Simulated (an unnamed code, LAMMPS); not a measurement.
# Hybrid functionals on glassy 58ZnO-42GeO2 (mol %) (104 atoms), part 2 of 3

Wanted: a ladder of functionals for glassy 58ZnO-42GeO2 (mol %) (104 atoms) at one geometry.

unnamed code; Kohn-Sham DFT, PBE, PAW (set soft_2), plane waves.

The cell: 25 Zn, 18 Ge and 61 O. The quench rate of 200 K/ps is many orders above laboratory rates. The starting topology of bonds comes from the classical model. Only the Γ point is sampled, in a cell whose shortest periodic width is 11 Å.

So far. Step 3 (Plane-wave single point): The r.m.s. force component of 1.0 eV/Å and the pressure of 6.8 GPa set the scale for the differences below.

## Step 4: Functional HSE06

HSE06 mixes in a quarter of exact exchange at short range, which counters self-interaction, at a higher cost.

This step: Kohn-Sham DFT, HSE06, PAW (set soft_2), plane waves (unnamed code).

input.yaml reads:

```yaml
crystal:
  lattice:
    - [11.28964, 0.0, 0.0]
    - [0.0, 11.28964, 0.0]
    - [0.0, 0.0, 11.28964]
  atoms:
    [... the 104 atom lines of step 3 ...]
kpoints:
  mp_grid: { grid: [1, 1, 1] }
hamiltonian:
  xc: hse06
scf:
  occupations: { method: fermi_dirac, width: 0.05 }
output:
  forces: true
  stress: true
  populations: true
  dos:
    method: { smearing: { sigma: 0.08 } }
    de: 0.1
    projected: { site_lists: { Ge: [Ge], O: [O], Zn: [Zn] } }
  eigenvalues: true
```

On the command line:

```
> dft run input.yaml --threads 4 --pin off --max-ram 8192MiB --backend cpu --events-out ev --progress --plain --runs-dir out
```

Log:

```text
Warning: output.stress: scf.convergence.dr2_threshold = 1e-7 eV (the SCF's general default) is looser than the 1.6e-9 eV advised for a printed stress (1e-10 eV for each atom of the cell: 104, of which 16 are counted). What an SCF threshold leaves in a stress goes as its square root, and in the free energy as the threshold itself, and one threshold admits the most on a small cell: [...]
Warning: output.stress: scf.exx.energy_threshold = 1e-6 eV is looser than the 1.6e-7 eV advised for a stress under a hybrid functional (1e-8 eV for each atom of the cell: 104, of which 16 are counted). Every SCF of the exchange loop can meet its threshold on dr2 while the loop round them stops early: [...]
exact exchange: scf.exx.singularity resolves to wigner_seitz, which cuts the screened interaction at the faces of the exchange supercell's Wigner-Seitz cell, so that each pair interacts once, at the shortest of its separations (the periodic images that this leaves out come, [...]
[...]
Crystal: 104 atoms, lattice volume = 1438.932 Å³
Basis set: ecut = 420 eV, 28113 PW (Γ), exchange–correlation on 160×160×160 points (8 copies of the dense FFT grid, shifted against one another)
Bands: 563, of which v1, the nominal top of the filled ones, is band 459 counted from 1 (458 counted from 0)
Symmetry: 1 space group operations
[...]
k-points: 1
[...]
SCF iter   1: F=—  HF=-194884.353758 eV  |F-HF|=—  |Δ(HF+E_count)|=         —  Δρ=3.27e-3  dr2=2.31e-1  ethr=1.77e-3  ⟨swp⟩=13.0  Hψ=2688  notcnv=0
[...]
SCF iter   5: F=—  HF=-194884.313103 eV  |F-HF|=—  |Δ(HF+E_count)|=   1.83e-4  Δρ=1.68e-4  dr2=2.61e-4  ethr=4.04e-7  ⟨swp⟩=6.0  Hψ=1136  notcnv=0  defer=1
SCF iter   6: F=-194884.313246 eV  HF=-194884.313242 eV  |F-HF|=4.01e-6  |Δ(HF+E_count)|=   1.39e-4  Δρ=7.23e-5  dr2=4.72e-5  ethr=2.84e-8  ⟨swp⟩=5.0  Hψ=1353  notcnv=0  defer=1
SCF 1 stopped early in 6 iterations: F = -194884.313246 eV  dr2 = 4.72e-5
[...]
Exchange kernel: α = 0.2500, screened, ω = 0.2079 Å⁻¹, Wigner–Seitz truncation, v(0) = 958.1947 eV·Å³, q-mesh 1×1×1, nearest image of the exchange supercell L = 11.29 Å, pair-density grid 60×60×60, without the augmentation charges, whose exchange is taken in its separable form (sized by the pseudopotential files, [...]
Frozen-core exchange: fock
SCF iter   1: F=—  HF=-194892.711764 eV  |F-HF|=—  |Δ(HF+E_count)|=         —  Δρ=1.90e-2  dr2=2.95e0  ethr=5.14e-8  ⟨swp⟩=20.0  Hψ=3652  notcnv=0
[...]
SCF iter   7: F=—  HF=-194892.109030 eV  |F-HF|=—  |Δ(HF+E_count)|=   3.07e-3  Δρ=1.85e-4  dr2=5.12e-4  ethr=5.14e-8  ⟨swp⟩=5.0  Hψ=1562  notcnv=0
SCF iter   8: F=-194892.108884 eV  HF=-194892.108894 eV  |F-HF|=1.02e-5  |Δ(HF+E_count)|=   1.36e-4  Δρ=3.33e-5  dr2=3.17e-5  ethr=5.14e-8  ⟨swp⟩=4.0  Hψ=1117  notcnv=0
SCF 2 stopped early in 8 iterations: F = -194892.108884 eV  dr2 = 3.17e-5
  Residual-converged pass: ⟨swp⟩=4.0  Hψ=1789  notcnv=0  max |occ|·‖R‖ = 5.0e-6 eV (tolerance 6.7e-6 eV)  dr2=3.04e-5  dr2_onsite=9.94e-7  max |Δocc| = 2.1e-17
hybrid outer 1: dexx = +5.546e-1 eV, tail = 1.84e-3 eV
[...]
Frozen-core exchange: fock
SCF iter   1: F=—  HF=-194892.095167 eV  |F-HF|=—  |Δ(HF+E_count)|=         —  Δρ=7.63e-5  dr2=5.54e-5  ethr=1.00e-6  ⟨swp⟩=13.0  Hψ=1357  notcnv=0
[...]
SCF iter   6: F=—  HF=-194892.095222 eV  |F-HF|=—  |Δ(HF+E_count)|=   4.55e-8  Δρ=2.56e-6  dr2=9.94e-8  ethr=2.52e-11  ⟨swp⟩=6.0  Hψ=1334  notcnv=0  defer=10
SCF iter   7: F=-194892.095222 eV  HF=-194892.095222 eV  |F-HF|=3.03e-9  |Δ(HF+E_count)|=   2.33e-8  Δρ=5.75e-7  dr2=4.45e-9  ethr=1.00e-11  ⟨swp⟩=6.0  Hψ=1143  notcnv=0  defer=8
SCF 3 converged in 7 iterations: F = -194892.095222 eV  dr2 = 4.45e-9
[...]
hybrid outer 2: dexx = +2.524e-5 eV, tail = 2.89e-7 eV, Δε = 4.06e-3 eV (about 7.18e-5 eV left of the loop's levels), ΔF = 1.20e-2 eV/Å (tail 1.23e-3)
[...]
Frozen-core exchange: fock
SCF iter   1: F=—  HF=-194892.095219 eV  |F-HF|=—  |Δ(HF+E_count)|=         —  Δρ=1.50e-6  dr2=2.23e-8  ethr=1.57e-10  ⟨swp⟩=20.0  Hψ=1802  notcnv=8
SCF iter   2: F=-194892.095219 eV  HF=-194892.095219 eV  |F-HF|=6.40e-10  |Δ(HF+E_count)|=   4.60e-9  Δρ=3.35e-7  dr2=2.31e-9  ethr=2.95e-12 (applied; sched 2.05e-12)  ⟨swp⟩=4.0  Hψ=1161  notcnv=0  defer=3
SCF 4 converged in 2 iterations: F = -194892.095219 eV  dr2 = 2.31e-9
[...]
hybrid SCF converged: 3 outer / 17 inner (+6 warm-up), last move |dexx| = 8.54e-9 eV, tail = 5.63e-9 eV
Stability not checked: this state was not tested for a lower state beside it, because the functional holds exact exchange (a hybrid, or Hartree-Fock), whose exchange loop this test does not read (fock_operator; see scf.lower_state_search)
Free energy (F): -194892.095219 eV
Frozen-core exchange: fock
[...]
Internal energy: -194892.095219 eV  (E = F + TS)
E sigma→0 (E₀):  -194892.095219 eV
Fermi energy:    5.466571 eV
[...]
Σ components = -194892.095219   (vs F -194892.095219, Δ=0.00e0)
--- Forces (eV/Å), atoms counted from 1 ---
  atom   1  Zn    -0.57714685    -0.57560203    -0.18633795
  atom   2  Zn     0.06620923    -0.53839502     0.03785461
  atom   3  Zn     1.36438235     0.49979463     0.09108987
  atom   4  Zn     0.60158669    -0.13439541    -1.64343333
[...]
atom 104  O      0.03077727     1.67148381    -0.33182721
  max |Σ_I F_I| component: 3.34e-4 eV/Å
--- Stress (GPa, compression-positive) ---
        0.245050      -0.501637       0.833434
       -0.501638       2.404947      -2.598645
        0.833434      -2.598645       2.384485
  P = ⅓ Tr σ = 1.6782 GPa (16.782 kbar)
--- Band table (eV) ---
[...]
--- Löwdin populations: 104 sites ---
  site symbol       q [e]
     0     Zn     10.4790
     1     Zn     10.4747
     2     Zn     10.4987
[...]
103      O      6.8282
  spilling = 0.006949 (of n_electrons = 918.000000)
```

The job ended after 6.1 min (4 threads of Intel Xeon 6975P-C (Granite Rapids), shared host; peak memory 6.7 GiB).

The program notes that the exchange threshold is loose for the stress and the SCF threshold is loose for the stress.

Forces differ from the reference by 221 meV/Å r.m.s., 21 % of their size; the pressure by -5.1 GPa and the gap by +1.6 eV. It took 6.1 min and 23 cycles; the reference's time can't be set against it, since the two runs asked for unlike analyses.

Numbers from this run:

```
free energy                                      : -194892.0952 eV
free energy per atom                             : -1873.9625 eV/atom
SCF cycles                                       : 23
pressure                                         : 1.678 GPa
r.m.s. force component                           : 0.9534 eV/Å
longest force                                    : 4.422 eV/Å
Fermi energy                                     : 5.467 eV
gap (highest filled to lowest empty level) : 2.436 eV
spilling of the projection                       : 0.006949
```

Length of the force by element and coordination:

```
element  coordination  atoms  mean length of the force (eV/Å)  spread  least  most
     Ge           all     18                             2.00   0.893  0.967  4.42
     Ge             4     17                             2.00   0.918  0.967  4.42
     Ge             5      1                             1.89       0   1.89  1.89
      O           all     61                             1.46   0.753  0.367  3.37
      O             2     17                             1.78   0.815  0.625  3.35
      O             3     38                             1.30   0.718  0.367  3.37
      O             4      6                             1.52   0.416  0.855  2.03
     Zn           all     25                             1.07   0.454  0.294  1.85
     Zn             3      1                             1.76       0   1.76  1.76
     Zn             4     24                             1.04   0.440  0.294  1.85
```

Löwdin charges by element and coordination (they lack the spilled electrons, 0.061 e an atom on average):

| element | coordination | atoms | mean charge (e) | spread | least | most |
| --- | --- | --- | --- | --- | --- | --- |
| Ge | all | 18 | 1.64 | 0.0527 | 1.51 | 1.72 |
| Ge | 4 | 17 | 1.65 | 0.0428 | 1.56 | 1.72 |
| Ge | 5 | 1 | 1.51 | 0 | 1.51 | 1.51 |
| O | all | 61 | -1.00 | 0.126 | -1.30 | -0.792 |
| O | 2 | 17 | -0.860 | 0.0712 | -1.02 | -0.792 |
| O | 3 | 38 | -1.04 | 0.0875 | -1.30 | -0.848 |
| O | 4 | 6 | -1.15 | 0.107 | -1.30 | -1.04 |
| Zn | all | 25 | 1.51 | 0.0126 | 1.49 | 1.54 |
| Zn | 3 | 1 | 1.50 | 0 | 1.50 | 1.50 |
| Zn | 4 | 24 | 1.51 | 0.0127 | 1.49 | 1.54 |

Density of states as counts of states in windows of 1 eV (from the Fermi level), total and the larger projections:

```csv
from (eV),to (eV),total,O p,Zn d
-18,-13,0.0,0.0,0.0
-13,-12,2.0,1.2,0.0
-12,-11,7.1,4.2,0.4
-11,-10,11.1,6.1,1.5
-10,-9,34.1,10.3,19.8
-9,-8,98.6,20.2,73.2
-8,-7,135.9,20.8,109.7
-7,-6,49.0,22.6,19.6
-6,-5,53.6,37.4,8.3
-5,-4,65.1,53.3,5.8
-4,-3,74.9,66.5,4.9
-3,-2,59.2,53.3,3.7
-2,-1,25.3,23.2,1.2
-1,1,0.0,0.0,0.0
1,2,2.0,0.1,0.0
2,3,2.4,0.4,0.0
3,4,11.4,2.0,0.0
4,5,15.5,2.6,0.0
```

The curve was stored every 0.10 eV, coarse against its broadening of 0.08 eV, so these counts are rough.

Between -26 and -18 eV lie 122 more states.

The stored curve holds about 738 of the 918 electrons; the rest, give or take the few that broadening carries across the Fermi level, lie in deeper levels below its range.

The levels nearest the highest filled one (over half full), pooled over k-points and spins:

```csv
level less the highest filled one (eV),occupation
-0.445,2
-0.383,2
-0.347,2
-0.265,2
-0.105,2
0,2
2.44,0
3.83,0
4.29,0
4.56,0
4.72,0
4.92,0
```

## Step 5: Functional r2SCAN (500 eV)

The meta-GGA r2SCAN uses the kinetic energy density as well as the density and its gradient. Besides, the cutoff goes from 420 to 500 eV.

This step: Kohn-Sham DFT, r2SCAN, PAW (set soft_2), plane waves (unnamed code).

Changes to input.yaml since step 4:

```diff
@@ -10,3 +10,3 @@
 hamiltonian:
-  xc: hse06
+  xc: r2scan
 scf:
```

Log:

```text
[...]
Crystal: 104 atoms, lattice volume = 1438.932 Å³
Basis set: ecut = 500 eV, 36377 PW (Γ), exchange–correlation on 360×360×360 points (64 copies of the dense FFT grid, shifted against one another)
Bands: 563, of which v1, the nominal top of the filled ones, is band 459 counted from 1 (458 counted from 0)
Symmetry: 1 space group operations
[...]
k-points: 1
[...]
SCF iter   1: F=—  HF=-195273.708702 eV  |F-HF|=—  |Δ(HF+E_count)|=         —  Δρ=1.52e-2  dr2=1.98e0  dr2_τ=4.46e0  ethr=1.77e-3  ⟨swp⟩=6.0  Hψ=2096  notcnv=0  defer=58
[...]
SCF iter  11: F=—  HF=-195274.611841 eV  |F-HF|=—  |Δ(HF+E_count)|=   2.10e-7  Δρ=3.23e-6  dr2=1.25e-7  dr2_τ=1.01e-8  ethr=1.09e-11  ⟨swp⟩=11.0  Hψ=2773  notcnv=0
SCF iter  12: F=-195274.611841 eV  HF=-195274.611841 eV  |F-HF|=2.39e-8  |Δ(HF+E_count)|=   4.50e-8  Δρ=9.47e-7  dr2=2.13e-8  dr2_τ=9.78e-10  ethr=1.09e-11  ⟨swp⟩=4.0  Hψ=1710  notcnv=0
SCF 1 converged in 12 iterations: F = -195274.611841 eV  dr2 = 2.13e-8
[...]
SCF converged after 12 iterations
Free energy (F): -195274.611841 eV
[...]
Internal energy: -195274.611832 eV  (E = F + TS)
E sigma→0 (E₀):  -195274.611837 eV
Entropy (-TS):   -0.000009 eV (-0.000 meV/atom)
Fermi energy:    5.661955 eV
[...]
Σ components = -195274.611841   (vs F -195274.611841, Δ=0.00e0)
--- Forces (eV/Å), atoms counted from 1 ---
  atom   1  Zn    -0.57157905    -0.55742109    -0.16720786
  atom   2  Zn     0.06090921    -0.48674093     0.02065610
  atom   3  Zn     1.35691648     0.48677798     0.08061840
  atom   4  Zn     0.51894674    -0.06653646    -1.53378329
[...]
atom 104  O      0.04208150     1.67381740    -0.30551849
  max |Σ_I F_I| component: 7.77e-5 eV/Å
--- Stress (GPa, compression-positive) ---
       -0.227208      -0.468198       0.796920
       -0.468197       1.752388      -2.483578
        0.796916      -2.483581       1.703470
  P = ⅓ Tr σ = 1.0762 GPa (10.762 kbar)
--- Band table (eV) ---
[...]
--- Löwdin populations: 104 sites ---
  site symbol       q [e]
     0     Zn     10.4978
     1     Zn     10.4873
     2     Zn     10.5118
[...]
103      O      6.8187
  spilling = 0.006931 (of n_electrons = 918.000000)
```

Elapsed: 46 s, on 4 threads; peak memory 4.9 GiB; 2.9 min of CPU time.

Forces differ from the reference by 153 meV/Å r.m.s., 15 % of their size; the pressure by -5.7 GPa and the gap by +0.44 eV. It took 46 s and 12 cycles; the reference's time can't be set against it, since the two runs asked for unlike analyses.

## Step 6: Functional LDA

LDA has no gradient correction and tends to overbind.

This step: Kohn-Sham DFT, LDA, PAW (set soft_2), plane waves (unnamed code).

Changes to input.yaml since step 5:

```diff
@@ -10,3 +10,3 @@
 hamiltonian:
-  xc: r2scan
+  xc: lda
 scf:
```

Log:

```text
[...]
Crystal: 104 atoms, lattice volume = 1438.932 Å³
Basis set: ecut = 420 eV, 28113 PW (Γ)
Bands: 563, of which v1, the nominal top of the filled ones, is band 459 counted from 1 (458 counted from 0)
Symmetry: 1 space group operations
[...]
k-points: 1
[...]
SCF iter   1: F=—  HF=-190896.731463 eV  |F-HF|=—  |Δ(HF+E_count)|=         —  Δρ=1.62e-2  dr2=3.38e0  ethr=1.77e-3  ⟨swp⟩=6.0  Hψ=2116  notcnv=0  defer=57
[...]
SCF iter  10: F=—  HF=-190895.772108 eV  |F-HF|=—  |Δ(HF+E_count)|=   8.05e-7  Δρ=9.73e-6  dr2=1.27e-6  ethr=2.19e-10  ⟨swp⟩=2.0  Hψ=927  notcnv=0  defer=96
SCF iter  11: F=-190895.772108 eV  HF=-190895.772108 eV  |F-HF|=5.69e-8  |Δ(HF+E_count)|=   1.41e-7  Δρ=1.86e-6  dr2=8.91e-8  ethr=1.09e-11  ⟨swp⟩=9.0  Hψ=2823  notcnv=0
SCF 1 converged in 11 iterations: F = -190895.772108 eV  dr2 = 8.91e-8
[...]
SCF converged after 11 iterations
Free energy (F): -190895.772108 eV
[...]
Internal energy: -190895.770862 eV  (E = F + TS)
E sigma→0 (E₀):  -190895.771485 eV
Entropy (-TS):   -0.001246 eV (-0.012 meV/atom)
Fermi energy:    5.343760 eV
[...]
Σ components = -190895.772108   (vs F -190895.772108, Δ=0.00e0)
--- Forces (eV/Å), atoms counted from 1 ---
  atom   1  Zn    -0.61039992    -0.63424395    -0.29782412
  atom   2  Zn     0.17248529    -0.45624400     0.06803888
  atom   3  Zn     1.16534650     0.45485009     0.04451198
  atom   4  Zn     0.77494395    -0.05106006    -1.49813724
[...]
atom 104  O      0.05751128     1.47130829    -0.23835957
  max |Σ_I F_I| component: 1.53e-4 eV/Å
--- Stress (GPa, compression-positive) ---
       -3.876708      -0.359956       0.734307
       -0.359956      -2.027919      -2.395018
        0.734307      -2.395018      -2.022731
  P = ⅓ Tr σ = -2.6425 GPa (-26.425 kbar)
--- Band table (eV) ---
[...]
--- Löwdin populations: 104 sites ---
  site symbol       q [e]
     0     Zn     10.5517
     1     Zn     10.5351
     2     Zn     10.5599
[...]
103      O      6.7544
  spilling = 0.007343 (of n_electrons = 918.000000)
```

Run time: 22 s. Hardware: 4 threads; peak memory 2.3 GiB.

Forces differ from the reference by 188 meV/Å r.m.s., 18 % of their size; the pressure by -9.5 GPa and the gap by -0.11 eV.

## Step 7: Functional PBEsol

PBEsol restores the gradient expansion of exchange for slowly varying densities and usually gives shorter bonds in solids than PBE.

This step: Kohn-Sham DFT, PBEsol, PAW (set soft_2), plane waves (unnamed code).

Changes to input.yaml since step 6:

```diff
@@ -10,3 +10,3 @@
 hamiltonian:
-  xc: lda
+  xc: pbesol
 scf:
```

Log:

```text
[...]
Crystal: 104 atoms, lattice volume = 1438.932 Å³
Basis set: ecut = 420 eV, 28113 PW (Γ), exchange–correlation on 160×160×160 points (8 copies of the dense FFT grid, shifted against one another)
Bands: 563, of which v1, the nominal top of the filled ones, is band 459 counted from 1 (458 counted from 0)
Symmetry: 1 space group operations
[...]
k-points: 1
[...]
SCF iter   1: F=—  HF=-192783.387045 eV  |F-HF|=—  |Δ(HF+E_count)|=         —  Δρ=1.34e-2  dr2=2.12e0  ethr=1.77e-3  ⟨swp⟩=6.0  Hψ=2116  notcnv=0  defer=58
[...]
SCF iter  10: F=—  HF=-192782.803872 eV  |F-HF|=—  |Δ(HF+E_count)|=   1.26e-6  Δρ=6.65e-6  dr2=5.67e-7  ethr=1.22e-10  ⟨swp⟩=2.0  Hψ=927  notcnv=0  defer=96
SCF iter  11: F=-192782.803872 eV  HF=-192782.803872 eV  |F-HF|=7.42e-8  |Δ(HF+E_count)|=   4.60e-8  Δρ=1.64e-6  dr2=4.94e-8  ethr=1.09e-11  ⟨swp⟩=9.0  Hψ=2785  notcnv=0
SCF 1 converged in 11 iterations: F = -192782.803872 eV  dr2 = 4.94e-8
[...]
SCF converged after 11 iterations
Free energy (F): -192782.803872 eV
[...]
Internal energy: -192782.803064 eV  (E = F + TS)
E sigma→0 (E₀):  -192782.803468 eV
Entropy (-TS):   -0.000808 eV (-0.008 meV/atom)
Fermi energy:    5.648033 eV
[...]
Σ components = -192782.803872   (vs F -192782.803872, Δ=0.00e0)
--- Forces (eV/Å), atoms counted from 1 ---
  atom   1  Zn    -0.58371495    -0.55634960    -0.18092651
  atom   2  Zn     0.07120197    -0.42311538     0.02415159
  atom   3  Zn     1.27468305     0.48354189     0.02887766
  atom   4  Zn     0.53780103    -0.03554085    -1.45662620
[...]
atom 104  O      0.03827064     1.68353828    -0.27248841
  max |Σ_I F_I| component: 5.90e-5 eV/Å
--- Stress (GPa, compression-positive) ---
        0.933448      -0.411768       0.738170
       -0.411768       2.698900      -2.318698
        0.738170      -2.318698       2.579937
  P = ⅓ Tr σ = 2.0708 GPa (20.708 kbar)
--- Band table (eV) ---
[...]
--- Löwdin populations: 104 sites ---
  site symbol       q [e]
     0     Zn     10.5416
     1     Zn     10.5260
     2     Zn     10.5516
[...]
103      O      6.7675
  spilling = 0.007258 (of n_electrons = 918.000000)
```

Elapsed: 20 s, on 4 threads; peak memory 2.5 GiB; 75 s of CPU time.

Forces differ from the reference by 87 meV/Å r.m.s., 8.4 % of their size; the pressure by -4.8 GPa and the gap by -0.057 eV.

## Step 8: Changed: scf.mixing.algorithm = "msr1" and scf.mixing.beta = 0.1

Changed here: scf.mixing.algorithm = "msr1" and scf.mixing.beta = 0.1.

This step: Kohn-Sham DFT, PBE, PAW (set soft_2), plane waves (unnamed code).

input.yaml reads:

```yaml
crystal:
  lattice:
    - [11.28964, 0.0, 0.0]
    - [0.0, 11.28964, 0.0]
    - [0.0, 0.0, 11.28964]
  atoms:
    [... the 104 atom lines of step 3 ...]
kpoints:
  mp_grid: { grid: [1, 1, 1], shift: [0.0, 0.0, 0.0] }
hamiltonian:
  xc: pbe
scf:
  occupations: { method: fermi_dirac, width: 0.05 }
  mixing: { algorithm: msr1, beta: 0.1 }
output:
  forces: true
  stress: true
  populations: intrinsic
  dos:
    method: { smearing: { sigma: 0.1 } }
    de: 0.1
    projected: { site_lists: { Ge: [Ge], O: [O], Zn: [Zn] } }
  eigenvalues: true
```

Log:

```text
[...]
Crystal: 104 atoms, lattice volume = 1438.932 Å³
Basis set: ecut = 420 eV, 28113 PW (Γ), exchange–correlation on 160×160×160 points (8 copies of the dense FFT grid, shifted against one another)
Bands: 563, of which v1, the nominal top of the filled ones, is band 459 counted from 1 (458 counted from 0)
Symmetry: 1 space group operations
[...]
k-points: 1
[...]
SCF iter   1: F=—  HF=-194884.099318 eV  |F-HF|=—  |Δ(HF+E_count)|=         —  Δρ=2.85e-3  dr2=2.11e-1  ethr=1.77e-3  ⟨swp⟩=6.0  Hψ=2108  notcnv=0  defer=59
[...]
SCF iter  10: F=—  HF=-194884.067674 eV  |F-HF|=—  |Δ(HF+E_count)|=   2.99e-7  Δρ=3.45e-6  dr2=1.82e-7  ethr=1.09e-10  ⟨swp⟩=2.0  Hψ=797  notcnv=0  defer=96
SCF iter  11: F=-194884.067674 eV  HF=-194884.067674 eV  |F-HF|=1.59e-8  |Δ(HF+E_count)|=   5.21e-8  Δρ=1.71e-6  dr2=4.78e-8  ethr=1.09e-11  ⟨swp⟩=11.0  Hψ=2712  notcnv=0
SCF 1 converged in 11 iterations: F = -194884.067674 eV  dr2 = 4.78e-8
[...]
SCF converged after 11 iterations
Free energy (F): -194884.067674 eV
[...]
Internal energy: -194884.067184 eV  (E = F + TS)
E sigma→0 (E₀):  -194884.067429 eV
Entropy (-TS):   -0.000490 eV (-0.005 meV/atom)
Fermi energy:    5.819169 eV
[...]
Σ components = -194884.067674   (vs F -194884.067674, Δ=0.00e0)
--- Forces (eV/Å), atoms counted from 1 ---
  atom   1  Zn    -0.54258709    -0.49502921    -0.09548449
  atom   2  Zn    -0.01793040    -0.42422826    -0.06661914
  atom   3  Zn     1.38245560     0.51165005     0.05589611
  atom   4  Zn     0.32090938    -0.06523565    -1.43424061
[...]
atom 104  O      0.01648685     1.87596112    -0.31274022
  max |Σ_I F_I| component: 3.19e-5 eV/Å
--- Stress (GPa, compression-positive) ---
        5.723770      -0.500437       0.760680
       -0.500436       7.481487      -2.294714
        0.760680      -2.294714       7.267982
  P = ⅓ Tr σ = 6.8244 GPa (68.244 kbar)
--- Band table (eV) ---
[...]
--- intrinsic populations: 104 sites ---
  site symbol       q [e]
     0     Zn     10.5465
     1     Zn     10.5332
     2     Zn     10.5582
[...]
103      O      6.8428
  spilling = -0.000000 (of n_electrons = 918.000000)
```

Run time: 18 s. Hardware: 4 threads; peak memory 2.5 GiB.

Forces differ from the reference by 0.01 meV/Å r.m.s., 0.001 % of their size.

(Continued in part 3 of 3.)

[Logs are printed without paths, hosts, clocks, repeated set-up lines and the standing remarks that a program may print on its own settings, such as how far it seeks lower states.]

[Hosts, paths, dates, database ids (printed as entryN), source tags and the programs' standing remarks are cut or masked in the printed files.]
